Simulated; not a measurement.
# O on V(110): change of the work function, part 3 of 5

How does O on the top site change the work function of V(110) as the layer fills?

Plane-wave DFT, PBE, built-in PAW (the session's first sound run).

So far, work function, upper face (eV): step 2 (the clean slab) 4.70; step 3 (37 atoms, coverage 0.111 ML, cell 3x3) 5.02.

## Step 4: Adsorbate added, k-mesh 6×6×1, coverage 0.25 ML

System of this step: V16O (O/V(110)). The cell holds 17 atoms: 16 V and 1 O. Its edges and angles: a = 5.231 Å, b = 5.231 Å, c = 26.393 Å, α = 90.0°, β = 90.0°, γ = 70.5°. Vacuum lies along c.

Another coverage, to see how the dipoles act on each other as their distance changes.

The input, input.yaml:

```yaml
crystal:
  lattice:
    - [4.2709249584, -3.02, 0.0]
    - [4.2709249584, 3.02, 0.0]
    - [0.0, 0.0, 26.3930936162]
  atoms:
    - { symbol: V, position: [0.0, 0.0, 0.3409982979] }
    - { symbol: V, position: [0.25, 0.25, 0.4219081946] }
    - { symbol: V, position: [0.0, 0.0, 0.501268491] }
    - { symbol: V, position: [0.25, 0.25, 0.5760254496] }
    - { symbol: V, position: [0.0, 0.5, 0.3409982979] }
    - { symbol: V, position: [0.25, 0.75, 0.4219081946] }
    - { symbol: V, position: [0.0, 0.5, 0.501268491] }
    - { symbol: V, position: [0.25, 0.75, 0.5760254496] }
    - { symbol: V, position: [0.5, 0.0, 0.3409982979] }
    - { symbol: V, position: [0.75, 0.25, 0.4219081946] }
    - { symbol: V, position: [0.5, 0.0, 0.501268491] }
    - { symbol: V, position: [0.75, 0.25, 0.5760254496] }
    - { symbol: V, position: [0.5, 0.5, 0.3409982979] }
    - { symbol: V, position: [0.75, 0.75, 0.4219081946] }
    - { symbol: V, position: [0.5, 0.5, 0.501268491] }
    - { symbol: V, position: [0.75, 0.75, 0.5760254496] }
    - { symbol: O, position: [0.25, 0.25, 0.6590017021] }
kpoints:
  mp_grid: { grid: [6, 6, 1] }
hamiltonian:
  xc: pbe
scf:
  occupations: { method: fermi_dirac, width: 0.1 }
  convergence: { dr2_threshold: 1.0e-08 }
efield:
  axis: 3
  dipole_correction: true
  ramp_position: 0.97
  ramp_width: 0.06
relax:
  f_tol: 0.02
  max_steps: 60
  constraints: [{ sites: [0, 1, 4, 5, 8, 9, 12, 13] }]
output:
  bader: true
  dos: { projected: true, e_range: [-8, 4] }
  write_potential: true
  write_density: true
  volumetric_format: npy
  elf: true
```

Command:

```
$ dft run input.yaml --threads 4 --pin off --max-ram 12288MiB --backend cpu --events-out ev --progress --plain --runs-dir out
```

Numbers of over 12 decimals in the logs are rounded to 6 here.

What it wrote:

```text
[...]
Crystal: 17 atoms, lattice volume = 680.846 Å³
Basis set: ecut = 420 eV, 13285 PW (Γ), exchange–correlation on 72×72×360 points (8 copies of the dense FFT grid, shifted against one another)
Bands: 129, of which v1, the nominal top of the filled ones, is band 107 counted from 1 (106 counted from 0)
Symmetry: 4 space group operations
[...]
k-points: 13 of 36
[...]
SCF iter   1: F=—  HF=-47157.068652 eV  |F-HF|=—  |Δ(HF+E_count)|=         —  Δρ=1.91e-2  dr2=4.20e1  ethr=1.77e-3  p=-0.237 e·Å  D=-6.29e-2 V/Å  ΔV_dip=1.66 eV  dr2_dipole=1.54e1  V_vac-E_F(+/−)=6.63/4.97 eV  ⟨swp⟩=10.3  Hψ=8404  notcnv=0  defer=1
[...]
SCF iter  11: F=-47156.713348 eV  HF=-47156.713348 eV  |F-HF|=3.02e-8  |Δ(HF+E_count)|=   5.49e-8  Δρ=6.47e-7  dr2=4.63e-9  ethr=4.67e-12  p=-0.289 e·Å  D=-7.68e-2 V/Å  ΔV_dip=2.03 eV  dr2_dipole=2.65e-10  V_vac-E_F(+/−)=6.81/4.78 eV  ⟨swp⟩=11.3  Hψ=11399  notcnv=0
SCF 1 converged in 11 iterations: F = -47156.713348 eV  dr2 = 4.63e-9
[...]
relax step   1: F+E_penalty+E_count = -47156.71334842 eV  Δ(F+E_penalty+E_count) = +0.000e0 eV  max|allowed force component| = 5.238e0 eV/Å  Δτ_max = 0.0000 Å  (11 SCF iters, accepted)
[...]
SCF iter  11: F=-47158.251719 eV  HF=-47158.251719 eV  |F-HF|=1.10e-8  |Δ(HF+E_count)|=   2.95e-8  Δρ=4.89e-7  dr2=2.34e-9  ethr=4.67e-12  p=-0.203 e·Å  D=-5.40e-2 V/Å  ΔV_dip=1.42 eV  dr2_dipole=2.94e-11  V_vac-E_F(+/−)=6.20/4.78 eV  ⟨swp⟩=11.5  Hψ=11109  notcnv=0
SCF 2 converged in 11 iterations: F = -47158.251719 eV  dr2 = 2.34e-9
[...]
relax step   2: F+E_penalty+E_count = -47158.25171923 eV  Δ(F+E_penalty+E_count) = -1.538e0 eV  max|allowed force component| = 4.798e0 eV/Å  Δτ_max = 0.1947 Å  (11 SCF iters, accepted)
[...]
SCF iter  11: F=-47158.651184 eV  HF=-47158.651184 eV  |F-HF|=2.45e-8  |Δ(HF+E_count)|=   9.67e-8  Δρ=6.92e-7  dr2=4.56e-9  ethr=4.67e-12  p=-0.052 e·Å  D=-1.39e-2 V/Å  ΔV_dip=0.37 eV  dr2_dipole=1.29e-10  V_vac-E_F(+/−)=5.15/4.78 eV  ⟨swp⟩=10.3  Hψ=11191  notcnv=0
SCF 3 converged in 11 iterations: F = -47158.651184 eV  dr2 = 4.56e-9
relax step   3: F+E_penalty+E_count = -47158.65118422 eV  Δ(F+E_penalty+E_count) = -3.995e-1 eV  max|allowed force component| = 6.546e0 eV/Å  Δτ_max = 0.1950 Å  (11 SCF iters, accepted)
[...]
relax step   4: F+E_penalty+E_count = -47158.71134639 eV  Δ(F+E_penalty+E_count) = -6.016e-2 eV  max|allowed force component| = 1.066e0 eV/Å  Δτ_max = 0.1868 Å  (11 SCF iters, accepted)
[...]
relax step   5: F+E_penalty+E_count = -47159.02049559 eV  Δ(F+E_penalty+E_count) = -3.091e-1 eV  max|allowed force component| = 6.033e-1 eV/Å  Δτ_max = 0.1502 Å  (11 SCF iters, accepted)
SCF iter   1: F=—  HF=-47159.041572 eV  |F-HF|=—  |Δ(HF+E_count)|=         —  Δρ=2.13e-3  dr2=9.58e-2  ethr=1.41e-4  p=-0.127 e·Å  D=-3.37e-2 V/Å  ΔV_dip=0.89 eV  dr2_dipole=9.34e-5  V_vac-E_F(+/−)=5.67/4.78 eV  ⟨swp⟩=2.2  Hψ=2894  notcnv=0
[...]
SCF iter   9: F=-47159.034398 eV  HF=-47159.034398 eV  |F-HF|=1.68e-8  |Δ(HF+E_count)|=   4.78e-8  Δρ=4.57e-7  dr2=2.51e-9  ethr=4.67e-12  p=-0.119 e·Å  D=-3.16e-2 V/Å  ΔV_dip=0.83 eV  dr2_dipole=4.70e-12  V_vac-E_F(+/−)=5.61/4.78 eV  ⟨swp⟩=10.3  Hψ=11098  notcnv=0
SCF 6 converged in 9 iterations: F = -47159.034398 eV  dr2 = 2.51e-9
relax step   6: F+E_penalty+E_count = -47159.03439780 eV  Δ(F+E_penalty+E_count) = -1.390e-2 eV  max|allowed force component| = 1.997e-2 eV/Å  Δτ_max = 0.0267 Å  (9 SCF iters, accepted)
[...]
SCF converged after 9 iterations
Free energy (F): -47159.034398 eV
[...]
Internal energy: -47158.113227 eV  (E = F + TS)
E sigma→0 (E₀):  -47158.573812 eV
Entropy (-TS):   -0.921171 eV (-54.187 meV/atom)
Fermi energy:    1.988040 eV
Dipole field:    D = -0.031621 V/Å  (p = -0.118976 e·Å, saw-weighted, corrected)
Work function:   Φ+ = 5.6142 eV   Φ− = 4.7796 eV
[...]
--- Forces (eV/Å), atoms counted from 1 ---
  atom   1  V      0.03914404     0.00000000     0.52750602
  atom   2  V      0.00000000     0.00000000    -0.35402803
  atom   3  V     -0.00923561     0.00000000    -0.00535161
  atom   4  V      0.00000000     0.00000000    -0.01852019
  atom   5  V      0.00000000     0.03806194     0.54906778
  atom   6  V      0.00000000    -0.00000000    -0.51537319
  atom   7  V      0.00000000    -0.00236112     0.00128836
  atom   8  V      0.00000000    -0.00000000    -0.00473964
  atom   9  V      0.00000000    -0.03806194     0.54906778
  atom  10  V      0.00000000     0.00000000    -0.51537319
  atom  11  V      0.00000000     0.00236112     0.00128836
  atom  12  V      0.00000000     0.00000000    -0.00473964
  atom  13  V     -0.03914404     0.00000000     0.52750602
  atom  14  V      0.00000000     0.00000000    -0.76720555
  atom  15  V      0.00923561     0.00000000    -0.00535161
  atom  16  V      0.00000000     0.00000000     0.01497830
  atom  17  O      0.00000000     0.00000000     0.01996523
  max |Σ_I F_I| component: 1.48e-5 eV/Å
--- Band table (eV; the first three rows and the last of 13) ---
  k-point 0: bands = [... 103 lower, 2.0703, 2.1470, 2.2400, 2.2464, 2.4195, 2.4705, 2.6229, 3.0834, ... 18 higher]
  k-point 1: bands = [... 103 lower, 1.8878, 2.0108, 2.0894, 2.2362, 2.2531, 2.4295, 2.6095, 2.6684, ... 18 higher]
  k-point 2: bands = [... 103 lower, 1.7274, 1.7724, 1.8371, 1.8892, 1.9594, 2.0025, 2.0568, 2.1102, ... 18 higher]
  k-point 12: bands = [... 103 lower, 1.9077, 1.9240, 2.0880, 2.1472, 2.1800, 2.1991, 2.2220, 2.2461, ... 18 higher]
--- Relaxed structure (6 steps of the walk, 6 accepted, 0 SCFs on fresh bases) ---
  F+E_penalty+E_count = -47159.03439780 eV   max|allowed force component| = 1.997e-2 eV/Å
  atoms:
    - { symbol: V, position: [0.0, 0.0, 0.3409982979] }
    - { symbol: V, position: [0.25, 0.25, 0.4219081946] }
    - { symbol: V, position: [0.00132644, 0.00132644, 0.501796] }
    - { symbol: V, position: [0.25, 0.25, 0.584143] }
    - { symbol: V, position: [2.7755575615628914e-17, 0.5, 0.3409982979] }
    - { symbol: V, position: [0.25, 0.75, 0.4219081946] }
    - { symbol: V, position: [-0.00766376, 0.507664, 0.500875] }
    - { symbol: V, position: [0.25, 0.75, 0.575651] }
    - { symbol: V, position: [0.5, 2.7755575615628914e-17, 0.3409982979] }
    - { symbol: V, position: [0.75, 0.25, 0.4219081946] }
    - { symbol: V, position: [0.507664, -0.00766376, 0.500875] }
    - { symbol: V, position: [0.75, 0.25, 0.575651] }
    - { symbol: V, position: [0.5, 0.5, 0.3409982979] }
    - { symbol: V, position: [0.75, 0.75, 0.4219081946] }
    - { symbol: V, position: [0.498674, 0.498674, 0.501796] }
    - { symbol: V, position: [0.75, 0.75, 0.574229] }
    - { symbol: O, position: [0.25, 0.25, 0.646324] }
--- Bader charges: 17 sites ---
  site symbol  charge [e]  shift [e]
     0      V     -0.0957     0.0000
     1      V      0.0944     0.0003
     2      V      0.0794     0.0005
     3      V      0.5703     0.0035
     4      V     -0.0920     0.0000
     5      V      0.0902     0.0003
     6      V      0.1028     0.0003
     7      V     -0.0029     0.0006
     8      V     -0.0920     0.0000
     9      V      0.0902     0.0003
    10      V      0.1028     0.0003
    11      V     -0.0029     0.0006
    12      V     -0.0957     0.0000
    13      V      0.0621     0.0002
    14      V      0.0794     0.0005
    15      V     -0.0037     0.0006
    16      O     -0.8867     0.0044
  estimated error of the sums over rays = 7.0e-4 e
```

The job ended after 6.7 min (4 threads of Intel Xeon Platinum 8259CL at 2.50GHz (Skylake/Cascade Lake), shared host; peak memory 2.6 GiB; 26 min of CPU time).

Step by step:

| step | energy less that of the first step (eV) | largest force component (eV/Å) |
| --- | --- | --- |
| 1 | 0.0000 | 5.2382 |
| 2 | -1.5384 | 4.7984 |
| 3 | -1.9378 | 6.5464 |
| 4 | -1.9980 | 1.0661 |
| 5 | -2.3071 | 0.6033 |
| 6 | -2.3211 | 0.0200 |

Forces are held to the 4 operations that the run works with; a distortion that breaks them can't arise in this run.

The atoms that moved most (Å):

| atom | dx | dy | dz | length |
| --- | --- | --- | --- | --- |
| O17 | 0.000 | 0.000 | -0.335 | 0.335 |
| V4 | 0.000 | 0.000 | 0.214 | 0.214 |
| V11 | 0.000 | -0.046 | -0.010 | 0.047 |
| V7 | 0.000 | 0.046 | -0.010 | 0.047 |
| V16 | 0.000 | 0.000 | -0.047 | 0.047 |
| V3 | 0.011 | 0.000 | 0.014 | 0.018 |
| V15 | -0.011 | 0.000 | 0.014 | 0.018 |
| V12 | 0.000 | 0.000 | -0.010 | 0.010 |

Final coordinates:

```xyz
17
Lattice="4.2709 -3.0200 0.0000 4.2709 3.0200 0.0000 0.0000 0.0000 26.3931" Properties=species:S:1:pos:R:3
V     0.0000    0.0000    9.0000
V     2.1355    0.0000   11.1355
V     0.0113    0.0000   13.2439
V     2.1355    0.0000   15.4173
V     2.1355    1.5100    9.0000
V     4.2709    1.5100   11.1355
V     2.1355    1.5563   13.2197
V     4.2709    1.5100   15.1932
V     2.1355   -1.5100    9.0000
V     4.2709   -1.5100   11.1355
V     2.1355   -1.5563   13.2197
V     4.2709   -1.5100   15.1932
V     4.2709    0.0000    9.0000
V     6.4064    0.0000   11.1355
V     4.2596    0.0000   13.2439
V     6.4064    0.0000   15.1557
O     2.1355    0.0000   17.0585
```

This step gave:

- energy at zero smearing: -47158.5738 eV
- work function, upper face: 5.614 eV
- work function, lower face: 4.780 eV
- dipole along the normal: -0.1190 e·Å
- step between the vacuum levels: 0.8346 eV

The density of states has structure finer than the step of the table below, so its rows give means over 0.25 eV, whole bins alone (the curve runs from -8 to 1.32 eV). Peaks (eV: height): -3.700: 95.1, -3.550: 42.4, -1.170: 57.4, -0.870: 41.9, -0.780: 38.9, -0.690: 39.0, -0.300: 38.2.

Density of states against energy, zero at the Fermi level; means over each step:

energy (eV), density of states (states/eV a cell) and a bar:
```
    -6.50        0.0 
    -6.25        0.1 
    -6.00        0.9 #
    -5.75        0.9 #
    -5.50        1.0 #
    -5.25        1.0 #
    -5.00        1.8 ##
    -4.75        2.6 ##
    -4.50        2.9 ###
    -4.25        2.3 ##
    -4.00        2.7 ##
    -3.75       24.8 #####################
    -3.50        9.8 ########
    -3.25        6.5 ######
    -3.00       10.2 #########
    -2.75       17.5 ###############
    -2.50       16.9 ###############
    -2.25       25.3 ######################
    -2.00       16.0 ##############
    -1.75       16.0 ##############
    -1.50       12.0 ##########
    -1.25       23.6 ####################
    -1.00       34.9 ##############################
    -0.75       32.7 ############################
    -0.50       32.0 ############################
    -0.25       34.3 ##############################
     0.00       28.4 ########################
     0.25       20.8 ##################
     0.50       13.7 ############
     0.75       15.9 ##############
     1.00       16.8 ##############
```

Projected DOS per atom over height of the atomic layer and energy from the Fermi level. Layers: V4 V4 V4 V4 O from below.

Ten even steps from '_' (0.0 states/eV) to '@' (6.8 states/eV), each cell a mean:
```
::..__..__
..____..__
::....::__
--::::--__
--::::::__
------::__
........__
........__
..::::..__
__......__
__________
______..@@
________--
__________
__________
__________
__________
__________
__________
__________
__________
__________
```
Columns: height of the atomic layer (Å) from 9 to 17.1 (not evenly spaced); rows upwards: energy from the Fermi level (eV) from -7.96 to 1.25.

Valence density in the ca plane at fractional y = 0.250, with atoms of V and O within 0.2 Å of it. It is the smooth field of the valence electrons, not physical close to the nuclei.

Ten steps, logarithmic in the rise over the least value, from '0' (0 e/Å³) to '9' (14 e/Å³), each cell a mean:
```
12222222322222222223211000000000000000000000
12222235653222222356531000000000000000000000
11222258984222222589851000000000000000000000
11222269985222222589951000000000000000000000
11222247863222222478741000000000000000000000
12222224432222222244321000000000000000000000
12222222222222222222211100000000000000000000
12222222322222222223321221100000000000000000
12222236653222222246643454210000000000000000
11222258984222211369975677410000000000000000
11222269985222211379985787520000000000000000
11222247863222222257864566310000000000000000
12222224432222222234432333100000000000000000
12222222222222222222211111000000000000000000
```
Columns run along c (16.0 Å, from fractional 0.31 to 0.92 of the cell), rows up along a (5.2 Å). Atoms in or near the plane, at fractional coordinates: V at (0.42, 0.25), V at (0.58, 0.25), V at (0.42, 0.75), V at (0.58, 0.75), O at (0.65, 0.25).

ELF in the ca plane at fractional y = 0.250, with atoms of V and O within 0.2 Å of it. It is the smooth field of the valence electrons, not physical close to the nuclei.

Ten even steps from '0' (0.00) to '9' (0.87), each cell a mean:
```
33234422223542245322211110000000000000000000
43344225641343344246510000000000000000000000
54454248873244453378840000000000000000000000
64454258884244553488850000000000000000000000
54344237762343453267730000000000000000000000
43234322322443344223211000000000000000000000
32234532235542235532222222110000000000000000
33234422223543345432212566531000000000000000
43344224642343344225633889863100000000000000
54444248873255443168864879984100000000000000
64454258884255542278874858984100000000000000
53344237862344443147844889973100000000000000
43234322322443344323312688642000000000000000
32234542235542235543222343310000000000000000
```
Columns run along c (16.0 Å, from fractional 0.31 to 0.92 of the cell), rows up along a (5.2 Å). Atoms in or near the plane, at fractional coordinates: V at (0.42, 0.25), V at (0.58, 0.25), V at (0.42, 0.75), V at (0.58, 0.75), O at (0.65, 0.25).

Electrostatic potential energy in the ca plane at fractional y = 0.250, with atoms of V and O within 0.2 Å of it. With pseudopotentials it is smooth inside the atoms' cores, unlike the true potential.

Ten even steps from '0' (-30 eV) to '9' (8 eV), each cell a mean:
```
87788886678887788876678999999999999999999999
88888841026888888510157899999999999999999999
98888610102788887201016899999999999999999999
98888611202788887102016899999999999999999999
88888730004888887300037899999999999999999999
88788864357888888743468999999999999999999999
87788887778887788877788999999999999999999999
87788876678888788876678999999999999999999999
88888841126888888731126646999999999999999999
98888610103788888500103100699999999999999999
98888611202788888501202000599999999999999999
88888720004888888610005312899999999999999999
88788864347888888863358889999999999999999999
87788887788887788887788999999999999999999999
```
Columns run along c (16.0 Å, from fractional 0.31 to 0.92 of the cell; values clipped at the 3rd and 97th percentile), rows up along a (5.2 Å). Atoms in or near the plane, at fractional coordinates: V at (0.42, 0.25), V at (0.58, 0.25), V at (0.42, 0.75), V at (0.58, 0.75), O at (0.65, 0.25).

The relaxation took 6 steps and lowered the energy by 2.3 eV; the largest force on the free atoms ends at 0.020 eV/Å.

By hand: a sheet of dipoles makes a step −p/(ε₀A) in the electron's potential. With e/ε₀ = 180.95 V·Å, p = -0.1190 e·Å and A = 25.80 Å², that is −180.95 × (-0.1190) / 25.80 = +0.835 eV, and the two vacuum levels of the run differ by +0.835 eV.

The covered face has 5.61 eV, +0.92 eV against the clean one; the bare back face has moved by -0.01 eV, a measure of how thin the slab is.

## Step 5: Adsorbate added, k-mesh 6×6×1, coverage 0.5 ML

System of this step: V8O (O/V(110)). The cell holds 18 atoms: 16 V and 2 O. Cell: a = 5.231 Å, b = 5.231 Å, c = 26.393 Å, α = 90.0°, β = 90.0°, γ = 70.5°. Vacuum lies along c.

Another coverage, to see how the dipoles act on each other as their distance changes.

input.yaml: that of step 4 with these lines changed.

```diff
@@ -23,2 +23,3 @@
     - { symbol: O, position: [0.25, 0.25, 0.6590017021] }
+    - { symbol: O, position: [0.75, 0.75, 0.6590017021] }
 kpoints:
@@ -45,2 +46 @@
   volumetric_format: npy
-  elf: true
```

What it wrote:

```text
[...]
Crystal: 18 atoms, lattice volume = 680.846 Å³
Basis set: ecut = 420 eV, 13285 PW (Γ), exchange–correlation on 72×72×360 points (8 copies of the dense FFT grid, shifted against one another)
Bands: 132, of which v1, the nominal top of the filled ones, is band 110 counted from 1 (109 counted from 0)
Symmetry: 8 space group operations
[...]
2      V      0.1018     0.0005
     3      V      0.5571     0.0047
     4      V     -0.0832     0.0002
     5      V      0.0955     0.0004
     6      V      0.0451     0.0004
     7      V      0.1618     0.0002
[...]
14      V      0.1018     0.0005
    15      V      0.5571     0.0047
    16      O     -0.8360     0.0043
    17      O     -0.8360     0.0043
  estimated error of the sums over rays = 7.3e-4 e
[key lines of the parts left out:]
SCF converged after 9 iterations
Free energy (F): -47727.065020 eV
Fermi energy:    1.819597 eV
Dipole field:    D = -0.061878 V/Å  (p = -0.232821 e·Å, saw-weighted, corrected)
Work function:   Φ+ = 6.4182 eV   Φ− = 4.7850 eV
```

It took 8.3 min on 4 threads; peak memory 2.7 GiB; 32 min of CPU time.

Step by step:

| step | energy less that of the first step (eV) | largest force component (eV/Å) |
| --- | --- | --- |
| 1 | 0.0000 | 5.6229 |
| 2 | -3.4271 | 5.6326 |
| 3 | -4.9370 | 4.6233 |
| 4 | -5.2005 | 0.9253 |
| 5 | -5.3378 | 0.5581 |
| 6 | -5.3945 | 0.0906 |
| 7 | -5.3946 | 0.0569 |
| 8 | -5.3967 | 0.0064 |

Forces are held to the 8 operations that the run works with; a distortion that breaks them can't arise in this run.

The atoms that moved most (Å):

| atom | dx | dy | dz | length |
| --- | --- | --- | --- | --- |
| O18 | 0.000 | 0.000 | -0.487 | 0.487 |
| O17 | 0.000 | 0.000 | -0.487 | 0.487 |
| V8 | 0.000 | 0.000 | 0.088 | 0.088 |
| V12 | 0.000 | 0.000 | 0.088 | 0.088 |
| V11 | 0.000 | 0.000 | -0.085 | 0.085 |
| V7 | 0.000 | 0.000 | -0.085 | 0.085 |
| V4 | 0.000 | 0.000 | 0.069 | 0.069 |
| V16 | 0.000 | 0.000 | 0.069 | 0.069 |

The relaxed structure:

```cif
data_structure
_symmetry_space_group_name_H-M 'P 1'
_symmetry_Int_Tables_number 1
_cell_length_a 5.2308
_cell_length_b 5.2308
_cell_length_c 26.3931
_cell_angle_alpha 90.000
_cell_angle_beta 90.000
_cell_angle_gamma 70.529
_cell_volume 680.85
loop_
_atom_site_label
_atom_site_type_symbol
_atom_site_fract_x
_atom_site_fract_y
_atom_site_fract_z
_atom_site_occupancy
V1 V 0.00000 0.00000 0.34100 1
V2 V 0.25000 0.25000 0.42191 1
V3 V 0.00000 0.00000 0.50274 1
V4 V 0.25000 0.25000 0.57865 1
V5 V 0.00000 0.50000 0.34100 1
V6 V 0.25000 0.75000 0.42191 1
V7 V 0.00000 0.50000 0.49805 1
V8 V 0.25000 0.75000 0.57937 1
V9 V 0.50000 0.00000 0.34100 1
V10 V 0.75000 0.25000 0.42191 1
V11 V 0.50000 0.00000 0.49805 1
V12 V 0.75000 0.25000 0.57937 1
V13 V 0.50000 0.50000 0.34100 1
V14 V 0.75000 0.75000 0.42191 1
V15 V 0.50000 0.50000 0.50274 1
V16 V 0.75000 0.75000 0.57865 1
O17 O 0.25000 0.25000 0.64056 1
O18 O 0.75000 0.75000 0.64056 1
```

The density of states has structure finer than the step of the table below, so its rows give means over 0.25 eV, whole bins alone (the curve runs from -8 to 1.26 eV). Peaks (eV: height): -2.290: 32.5, -1.140: 55.4, -1.050: 61.9, -0.810: 45.5, -0.660: 59.5, -0.240: 36.2, 0.630: 27.6.

Table of density of states by energy, zero at the Fermi level; means over each step:

| energy (eV) | density of states (states/eV a cell) |
| --- | --- |
| -6.50 | 0 |
| -6.25 | 0.0701 |
| -6.00 | 0.933 |
| -5.75 | 0.964 |
| -5.50 | 1.06 |
| -5.25 | 1.08 |
| -5.00 | 1.87 |
| -4.75 | 3.09 |
| -4.50 | 8.27 |
| -4.25 | 8.43 |
| -4.00 | 13.5 |
| -3.75 | 17.7 |
| -3.50 | 7.90 |
| -3.25 | 8.21 |
| -3.00 | 12.7 |
| -2.75 | 16.1 |
| -2.50 | 17.9 |
| -2.25 | 26.2 |
| -2.00 | 16.2 |
| -1.75 | 16.4 |
| -1.50 | 11.9 |
| -1.25 | 20.5 |
| -1.00 | 32.8 |
| -0.75 | 39.7 |
| -0.50 | 30.4 |
| -0.25 | 31.8 |
| 0.00 | 25.0 |
| 0.25 | 19.0 |
| 0.50 | 15.2 |
| 0.75 | 17.9 |
| 1.00 | 15.2 |

The relaxation took 8 steps and lowered the energy by 5.4 eV; the largest force on the free atoms ends at 0.0064 eV/Å.

The covered face has 6.42 eV, +1.72 eV against the clean one; the bare back face has moved by -0.01 eV, a measure of how thin the slab is.

(Continued in part 4 of 5.)

[Logs are printed without paths, hosts, clocks, repeated set-up lines and the standing remarks that a program may print on its own settings, such as how far it seeks lower states.]

[Hosts, paths, dates, database ids (printed as entryN), source tags and the programs' standing remarks are cut or masked in the printed files.]

[Maps of the electrostatic potential energy from the program leave out the sawtooth potential of an applied field or a dipole correction, so their vacuum need not be flat; planar profiles and work functions include it.]

[The density of states shown here was stored with 400 of the rows of the run's finer table, so its peaks can read low, often by over a quarter, or be missed, and its means over a window can be off by a tenth or more.]
